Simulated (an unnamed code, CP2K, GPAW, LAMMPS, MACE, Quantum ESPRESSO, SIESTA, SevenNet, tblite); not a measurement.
# Running amorphous Ge (61 atoms) with CP2K, part 2 of 3

How do the settings of CP2K change the result for amorphous Ge (61 atoms)? A plane-wave run serves as the yardstick.

Program: CP2K 2026.2; the method stands at each step. Banners, paths, timers and routine set-up lines are dropped from the logs unmarked, and long logs keep their key lines alone; longer cuts are marked.

So far. Step 2 (PBE, DZVP-MOLOPT-SR, 350/50 Ry, diagonalisation): Forces lie 11 % from the reference's. Step 3 (PBE, TZV2P-MOLOPT (SR for Ge), 350/50 Ry …): Against the first run (11 %), the force difference from the reference is 7.8 %, with 1342 basis functions against 793: the larger basis brings the forces nearer.

## 4. PBE+D3(BJ), DZVP-MOLOPT-SR, 350/50 Ry, diagonalisation

Method: Kohn-Sham DFT, PBE+D3(BJ), GTH-PBE pseudopotentials, Gaussian and plane waves, DZVP-MOLOPT-SR-GTH, diagonalisation.

input.inp reads:

```
&GLOBAL
  PROJECT cell
  RUN_TYPE ENERGY_FORCE
  PRINT_LEVEL LOW
&END GLOBAL
&FORCE_EVAL
  METHOD QS
  STRESS_TENSOR ANALYTICAL
  &DFT
    BASIS_SET_FILE_NAME BASIS_MOLOPT
    POTENTIAL_FILE_NAME GTH_POTENTIALS
    &MGRID
      CUTOFF 350
      REL_CUTOFF 50
    &END MGRID
    &QS
      EPS_DEFAULT 1.0E-12
    &END QS
    &SCF
      SCF_GUESS ATOMIC
      EPS_SCF 5.0E-06
      MAX_SCF 200
      ADDED_MOS 27
      &DIAGONALIZATION
        ALGORITHM STANDARD
      &END DIAGONALIZATION
      &SMEAR ON
        METHOD FERMI_DIRAC
        ELECTRONIC_TEMPERATURE [K] 580
      &END SMEAR
      &MIXING
        METHOD BROYDEN_MIXING
        ALPHA 0.15
        NBROYDEN 12
      &END MIXING
      &PRINT
        &RESTART OFF
        &END RESTART
      &END PRINT
    &END SCF
    &XC
      &XC_FUNCTIONAL PBE
      &END XC_FUNCTIONAL
      &VDW_POTENTIAL
        POTENTIAL_TYPE PAIR_POTENTIAL
        &PAIR_POTENTIAL
          TYPE DFTD3(BJ)
          PARAMETER_FILE_NAME dftd3.dat
          REFERENCE_FUNCTIONAL PBE
        &END PAIR_POTENTIAL
      &END VDW_POTENTIAL
    &END XC
    &PRINT
      &MULLIKEN ON
      &END MULLIKEN
      &HIRSHFELD ON
        SHAPE_FUNCTION DENSITY
      &END HIRSHFELD
      &MO ON
        EIGENVALUES T
        OCCUPATION_NUMBERS T
        MO_INDEX_RANGE 111 134
        &EACH
          QS_SCF 0
        &END EACH
        ADD_LAST NUMERIC
      &END MO
    &END PRINT
  &END DFT
  &SUBSYS
    &CELL
      A 11.09880 0.00000 0.00000
      B 0.00000 11.09880 0.00000
      C 0.00000 0.00000 11.09880
    &END CELL
    &TOPOLOGY
      COORD_FILE_NAME structure.xyz
      COORD_FILE_FORMAT XYZ
    &END TOPOLOGY
    &KIND Ge
      BASIS_SET DZVP-MOLOPT-SR-GTH-q4
      POTENTIAL GTH-PBE-q4
    &END KIND
  &END SUBSYS
  &PRINT
    &FORCES ON
    &END FORCES
    &STRESS_TENSOR ON
    &END STRESS_TENSOR
  &END PRINT
&END FORCE_EVAL
```

structure.xyz reads:

```xyz
61

[... 61 atom lines left out: the same atoms as in the first run ...]
```

Run with:

```bash
OMP_NUM_THREADS=2 cp2k.psmp -i input.inp > output.txt
```

Numbers of over 12 decimals in the logs are rounded to 6 here.

What it wrote:

```text
CP2K| version string:                                       CP2K version 2026.2
 CP2K| Input file name                                                 input.inp
 GLOBAL| Basis set file name                                        BASIS_MOLOPT
 GLOBAL| Potential file name                                      GTH_POTENTIALS
 GLOBAL| Run type                                                   ENERGY_FORCE
 GLOBAL| Total number of message passing processes                             1
 GLOBAL| Number of threads for this process                                    2
 TOTAL NUMBERS AND MAXIMUM NUMBERS
  Total number of            - Atomic kinds:                                   1
                             - Atoms:                                         61
[... lines left out ...]
                        Smear method:                                FERMI_DIRAC
[... lines left out ...]
 Number of electrons:                                                        244
[... lines left out ...]
  Step     Update method    Convergence         Total energy    Change
[... lines left out ...]
  *** SCF run converged in    16 steps ***
[... lines left out ...]
  Fermi energy:                                                 0.160665
  Total energy:                                              -239.700754
  Total energy (extrapolated to T->0):                       -239.697015
[... lines left out ...]
 MO| E(Fermi):            0.160665 a.u.          4.371919 eV
[... lines left out ...]
 !-----------------------------------------------------------------------------!
 !-----------------------------------------------------------------------------!
                           Hirshfeld Charges
  #Atom  Element  Kind  Ref Charge     Population                    Net charge
      1       Ge     1       4.000          4.010                        -0.010
      2       Ge     1       4.000          3.980                         0.020
      3       Ge     1       4.000          3.992                         0.008
[...]
60       Ge     1       4.000          4.000                        -0.000
     61       Ge     1       4.000          4.020                        -0.020
  Total Charge                                                           -0.000
 !-----------------------------------------------------------------------------!
 ENERGY| Total FORCE_EVAL ( QS ) energy [hartree]           -239.700817
 FORCES| Atomic forces [hartree/bohr]
 FORCES|   Atom     x               y               z               |f|
 FORCES|      1  4.08298014E-03  5.25993671E-03  1.46023516E-03   6.81688695E-03
 FORCES|      2  2.11052100E-03 -8.15517279E-03  5.09612126E-03   9.84538440E-03
 FORCES|      3 -5.44166923E-03 -2.63345531E-03 -9.10625798E-03   1.09302692E-02
[...]
FORCES|     60 -3.67476771E-03  5.67800869E-03 -2.18529024E-03   7.10768555E-03
 FORCES|     61  1.80108057E-03  2.08736090E-03  2.76935878E-03   3.90772502E-03
 FORCES| Sum     1.02547481E-06  1.56140028E-06  5.75072789E-07
 FORCES| Total atomic force                                       1.95455318E-06
 STRESS| Analytical stress tensor [bar]
 STRESS|                        x                   y                   z
 STRESS|      x        3.95961986805E+04  -4.46742285122E+03   3.43760519163E+03
 STRESS|      y       -4.46742285122E+03   5.17231441919E+04  -8.90474786679E+03
 STRESS|      z        3.43760519163E+03  -8.90474786679E+03   3.59564501496E+04
 STRESS| 1/3 Trace                                             4.24252643407E+04
```

Numbers from this run, and their distance from the reference:

| Property | Result |
| --- | --- |
| r.m.s. force component | 0.2315 eV/Å |
| r.m.s. difference of force components | 27.86 meV/Å |
| longest difference of force vectors | 99.46 meV/Å |
| force difference over r.m.s. force | 12.41 % |
| slope of forces against the reference's | 1.024 |
| correlation of force components | 0.993 |
| pressure | 4.242 GPa |
| pressure difference | -0.9705 GPa |

Against the first run (11 %), the force difference from the reference is 12 %; the model has changed, so this is no error of the program alone.

## 5. PBEsol, PBE potentials, DZVP-MOLOPT-SR, 350/50 Ry, diagonalisation

Method: Kohn-Sham DFT, PBEsol, GTH-PBE pseudopotentials, Gaussian and plane waves, DZVP-MOLOPT-SR-GTH, diagonalisation.

Changes to input.inp since step 4:

```diff
@@ -41,12 +41,7 @@
     &XC
-      &XC_FUNCTIONAL PBE
+      &XC_FUNCTIONAL
+        &PBE
+          PARAMETRIZATION PBESOL
+        &END PBE
       &END XC_FUNCTIONAL
-      &VDW_POTENTIAL
-        POTENTIAL_TYPE PAIR_POTENTIAL
-        &PAIR_POTENTIAL
-          TYPE DFTD3(BJ)
-          PARAMETER_FILE_NAME dftd3.dat
-          REFERENCE_FUNCTIONAL PBE
-        &END PAIR_POTENTIAL
-      &END VDW_POTENTIAL
     &END XC
@@ -75,6 +70,5 @@
     &END CELL
-    &TOPOLOGY
-      COORD_FILE_NAME structure.xyz
-      COORD_FILE_FORMAT XYZ
-    &END TOPOLOGY
+    &COORD
+[... 61 atom lines left out: the same atoms as in the first run ...]
+    &END COORD
     &KIND Ge
```

What it wrote:

```text
CP2K| version string:                                       CP2K version 2026.2
 CP2K| Input file name                                                 input.inp
 GLOBAL| Basis set file name                                        BASIS_MOLOPT
 GLOBAL| Potential file name                                      GTH_POTENTIALS
 GLOBAL| Run type                                                   ENERGY_FORCE
 GLOBAL| Total number of message passing processes                             1
 GLOBAL| Number of threads for this process                                    2
 TOTAL NUMBERS AND MAXIMUM NUMBERS
  Total number of            - Atomic kinds:                                   1
                             - Atoms:                                         61
[... lines left out ...]
                        Smear method:                                FERMI_DIRAC
[... lines left out ...]
 Number of electrons:                                                        244
[... lines left out ...]
  Step     Update method    Convergence         Total energy    Change
[... lines left out ...]
  *** SCF run converged in    16 steps ***
[... lines left out ...]
  Fermi energy:                                                 0.160567
  Total energy:                                              -238.500787
  Total energy (extrapolated to T->0):                       -238.497037
[... lines left out ...]
 MO| E(Fermi):            0.160567 a.u.          4.369247 eV
[... lines left out ...]
 !-----------------------------------------------------------------------------!
 !-----------------------------------------------------------------------------!
                           Hirshfeld Charges
  #Atom  Element  Kind  Ref Charge     Population                    Net charge
      1       Ge     1       4.000          4.010                        -0.010
      2       Ge     1       4.000          3.980                         0.020
      3       Ge     1       4.000          3.990                         0.010
[...]
60       Ge     1       4.000          4.001                        -0.001
     61       Ge     1       4.000          4.020                        -0.020
  Total Charge                                                           -0.000
 !-----------------------------------------------------------------------------!
 ENERGY| Total FORCE_EVAL ( QS ) energy [hartree]           -238.500869
 FORCES| Atomic forces [hartree/bohr]
 FORCES|   Atom     x               y               z               |f|
 FORCES|      1  5.09531731E-03  6.48240191E-03  1.65848197E-03   8.41037190E-03
 FORCES|      2  2.34064382E-03 -7.90778536E-03  6.68031736E-03   1.06131203E-02
 FORCES|      3 -5.59974329E-03 -2.61025711E-03 -9.55971424E-03   1.13823857E-02
[...]
FORCES|     60 -3.51854467E-03  5.57203856E-03 -1.77504098E-03   6.82484731E-03
 FORCES|     61  1.70329040E-03  1.86049799E-03  2.57727885E-03   3.60624697E-03
 FORCES| Sum    -7.03339056E-07 -7.53612216E-07 -4.00111304E-07
 FORCES| Total atomic force                                       1.10576049E-06
 STRESS| Analytical stress tensor [bar]
 STRESS|                        x                   y                   z
 STRESS|      x        5.35589589179E+04  -4.22186546703E+03   3.45886960513E+03
 STRESS|      y       -4.22186546703E+03   6.48445402844E+04  -8.65033963675E+03
 STRESS|      z        3.45886960513E+03  -8.65033963675E+03   4.99971711669E+04
 STRESS| 1/3 Trace                                             5.61335567898E+04
```

Compared with the plane-wave run:

* r.m.s. force component: 0.2454 eV/Å
* r.m.s. difference of force components: 35.08 meV/Å
* longest difference of force vectors: 133 meV/Å
* force difference over r.m.s. force: 15.62 %
* slope of forces against the reference's: 1.085
* correlation of force components: 0.9928
* pressure: 5.613 GPa
* pressure difference: 0.4004 GPa

Against the first run (11 %), the force difference from the reference is 16 %; the model has changed, so this is no error of the program alone.

## 6. revPBE, PBE potentials, DZVP-MOLOPT-SR, 350/50 Ry, diagonalisation

Method: Kohn-Sham DFT, revPBE, GTH-PBE pseudopotentials, Gaussian and plane waves, DZVP-MOLOPT-SR-GTH, diagonalisation.

Changes to input.inp since step 5:

```diff
@@ -43,3 +43,3 @@
         &PBE
-          PARAMETRIZATION PBESOL
+          PARAMETRIZATION REVPBE
         &END PBE
@@ -70,5 +70,6 @@
     &END CELL
-    &COORD
-[... 61 atom lines left out: the same atoms as in the first run ...]
-    &END COORD
+    &TOPOLOGY
+      COORD_FILE_NAME structure.xyz
+      COORD_FILE_FORMAT XYZ
+    &END TOPOLOGY
     &KIND Ge
```

structure.xyz is that of step 4.

What it wrote:

```text
CP2K| version string:                                       CP2K version 2026.2
 CP2K| Input file name                                                 input.inp
 GLOBAL| Basis set file name                                        BASIS_MOLOPT
 GLOBAL| Potential file name                                      GTH_POTENTIALS
 GLOBAL| Run type                                                   ENERGY_FORCE
 GLOBAL| Total number of message passing processes                             1
 GLOBAL| Number of threads for this process                                    2
 TOTAL NUMBERS AND MAXIMUM NUMBERS
  Total number of            - Atomic kinds:                                   1
                             - Atoms:                                         61
[... lines left out ...]
                        Smear method:                                FERMI_DIRAC
[... lines left out ...]
 Number of electrons:                                                        244
[... lines left out ...]
  Step     Update method    Convergence         Total energy    Change
[... lines left out ...]
  *** SCF run converged in    16 steps ***
[... lines left out ...]
  Fermi energy:                                                 0.161118
  Total energy:                                              -239.210079
  Total energy (extrapolated to T->0):                       -239.206346
[... lines left out ...]
 MO| E(Fermi):            0.161118 a.u.          4.384254 eV
[... lines left out ...]
 !-----------------------------------------------------------------------------!
 !-----------------------------------------------------------------------------!
                           Hirshfeld Charges
  #Atom  Element  Kind  Ref Charge     Population                    Net charge
      1       Ge     1       4.000          4.010                        -0.010
      2       Ge     1       4.000          3.979                         0.021
      3       Ge     1       4.000          3.993                         0.007
[...]
60       Ge     1       4.000          4.000                        -0.000
     61       Ge     1       4.000          4.020                        -0.020
  Total Charge                                                           -0.000
 !-----------------------------------------------------------------------------!
 ENERGY| Total FORCE_EVAL ( QS ) energy [hartree]           -239.210098
 FORCES| Atomic forces [hartree/bohr]
 FORCES|   Atom     x               y               z               |f|
 FORCES|      1  3.70461187E-03  5.12752708E-03  1.56428342E-03   6.51633837E-03
 FORCES|      2  2.04962610E-03 -7.47041458E-03  5.63392801E-03   9.57858058E-03
 FORCES|      3 -5.22026028E-03 -2.09618539E-03 -7.77959143E-03   9.60037257E-03
[...]
FORCES|     60 -3.49407765E-03  5.47888235E-03 -2.38337526E-03   6.92150331E-03
 FORCES|     61  1.37535947E-03  2.20494398E-03  2.70478961E-03   3.75090368E-03
 FORCES| Sum     7.24060848E-07  1.12134234E-06  4.08308204E-07
 FORCES| Total atomic force                                       1.39584682E-06
 STRESS| Analytical stress tensor [bar]
 STRESS|                        x                   y                   z
 STRESS|      x        6.37397197788E+04  -4.74493200707E+03   3.49121212052E+03
 STRESS|      y       -4.74493200707E+03   7.61358323025E+04  -8.81284429564E+03
 STRESS|      z        3.49121212052E+03  -8.81284429564E+03   6.02947506261E+04
 STRESS| 1/3 Trace                                             6.67234342358E+04
```

Compared with the plane-wave run:

| Quantity | Value |
| --- | --- |
| r.m.s. force component | 0.2252 eV/Å |
| r.m.s. difference of force components | 23.57 meV/Å |
| longest difference of force vectors | 67.83 meV/Å |
| force difference over r.m.s. force | 10.49 % |
| slope of forces against the reference's | 0.9974 |
| correlation of force components | 0.9945 |
| pressure | 6.672 GPa |
| pressure difference | 1.459 GPa |

Against the first run (11 %), the force difference from the reference is 10 %; the model has changed, so this is no error of the program alone.

## 7. PBE, DZVP-MOLOPT-SR, 350/70 Ry, diagonalisation

Method: Kohn-Sham DFT, PBE, GTH-PBE pseudopotentials, Gaussian and plane waves, DZVP-MOLOPT-SR-GTH, diagonalisation.

Changes to input.inp since step 6:

```diff
@@ -13,3 +13,3 @@
       CUTOFF 350
-      REL_CUTOFF 50
+      REL_CUTOFF 70
     &END MGRID
@@ -41,6 +41,3 @@
     &XC
-      &XC_FUNCTIONAL
-        &PBE
-          PARAMETRIZATION REVPBE
-        &END PBE
+      &XC_FUNCTIONAL PBE
       &END XC_FUNCTIONAL
@@ -70,6 +67,30 @@
     &END CELL
-    &TOPOLOGY
-      COORD_FILE_NAME structure.xyz
-      COORD_FILE_FORMAT XYZ
-    &END TOPOLOGY
+    &COORD
+      SCALED
+      Ge 0.34460 0.32374 0.87106
+      Ge 0.84723 0.10943 0.56535
+      Ge 0.69746 0.86081 0.35585
+      Ge 0.32014 0.76232 0.44658
+      Ge 0.57138 0.29699 0.89960
+      Ge 0.20730 0.83313 0.78402
+      Ge 0.51294 0.99647 0.67083
+      Ge 0.94202 0.47651 0.62482
+      Ge 0.77167 0.64577 0.99196
+      Ge 0.04339 0.88961 0.91670
+      Ge 0.62110 0.52926 0.37451
+      Ge 0.14597 0.12770 0.28819
+      Ge 0.07710 0.82200 0.12929
+      Ge 0.09982 0.33964 0.28244
+      Ge 0.92313 0.40623 0.40586
+      Ge 0.27038 0.13406 0.93636
+      Ge 0.52859 0.90725 0.98215
+      Ge 0.32180 0.13664 0.14591
+      Ge 0.15681 0.50896 0.64617
+      Ge 0.58932 0.37750 0.53348
+[... 37 atom lines left out ...]
+      Ge 0.79148 0.48838 0.23707
+      Ge 0.19292 0.06704 0.49937
+      Ge 0.16645 0.86111 0.56840
+      Ge 0.97495 0.77935 0.50700
+    &END COORD
     &KIND Ge
```

What it wrote:

```text
CP2K| version string:                                       CP2K version 2026.2
 CP2K| Input file name                                                 input.inp
 GLOBAL| Basis set file name                                        BASIS_MOLOPT
 GLOBAL| Potential file name                                      GTH_POTENTIALS
 GLOBAL| Run type                                                   ENERGY_FORCE
 GLOBAL| Total number of message passing processes                             1
 GLOBAL| Number of threads for this process                                    2
[... lines left out ...]
                        Smear method:                                FERMI_DIRAC
[... lines left out ...]
 Number of electrons:                                                        244
[... lines left out ...]
  Step     Update method    Convergence         Total energy    Change
[... lines left out ...]
  *** SCF run converged in    16 steps ***
[... lines left out ...]
  Fermi energy:                                                 0.160665
  Total energy:                                              -239.033878
  Total energy (extrapolated to T->0):                       -239.030139
[... lines left out ...]
 MO| E(Fermi):            0.160665 a.u.          4.371921 eV
[... lines left out ...]
     61       Ge     1       4.000          4.020                        -0.020
  Total Charge                                                           -0.000
 !-----------------------------------------------------------------------------!
 ENERGY| Total FORCE_EVAL ( QS ) energy [hartree]           -239.033941
 FORCES| Atomic forces [hartree/bohr]
 FORCES|   Atom     x               y               z               |f|
 FORCES|      1  4.01554750E-03  5.41668874E-03  1.56312974E-03   6.92159759E-03
 FORCES|      2  2.09633493E-03 -7.73814399E-03  5.83603073E-03   9.91628697E-03
 FORCES|      3 -5.36080644E-03 -2.33484968E-03 -8.44168519E-03   1.02689735E-02
[...]
FORCES|     60 -3.57008535E-03  5.56380418E-03 -2.20941687E-03   6.97014700E-03
 FORCES|     61  1.47524187E-03  2.22285960E-03  2.69050093E-03   3.78896274E-03
 FORCES| Sum     1.03463622E-06  1.55593391E-06  5.37242005E-07
 FORCES| Total atomic force                                       1.94423029E-06
 STRESS| Analytical stress tensor [bar]
 STRESS|                        x                   y                   z
 STRESS|      x        6.09011920253E+04  -4.57612854588E+03   3.46358081432E+03
 STRESS|      y       -4.57612854588E+03   7.29797166387E+04  -8.78970693774E+03
 STRESS|      z        3.46358081432E+03  -8.78970693774E+03   5.74205773838E+04
 STRESS| 1/3 Trace                                             6.37671620159E+04
```

Compared with the plane-wave run:

* r.m.s. force component: 0.2307 eV/Å
* r.m.s. difference of force components: 23.76 meV/Å
* longest difference of force vectors: 77.52 meV/Å
* force difference over r.m.s. force: 10.58 %
* slope of forces against the reference's: 1.022
* correlation of force components: 0.9949
* pressure: 6.377 GPa
* pressure difference: 1.164 GPa
* energy less the same-level run's: 0.0003 meV/atom
* r.m.s. force difference from the same-level run: 0.039 meV/Å

Against the first run (11 %), the force difference from the reference is 11 %: the change moves forces by 0.039 meV/Å r.m.s., so most of the difference comes from elsewhere.

[end of part 2 of 3]

[Also dropped from logs without a mark: logging warnings of Python, and SIESTA's first energy breakdown and zero terms.]

[Logs are printed without paths, hosts, clocks, repeated set-up lines and the standing remarks that a program may print on its own settings, such as how far it seeks lower states.]

[Hosts, paths, dates, database ids (printed as entryN), source tags and the programs' standing remarks are cut or masked in the printed files.]

[This study's Quantum ESPRESSO runs used version 7.5.]
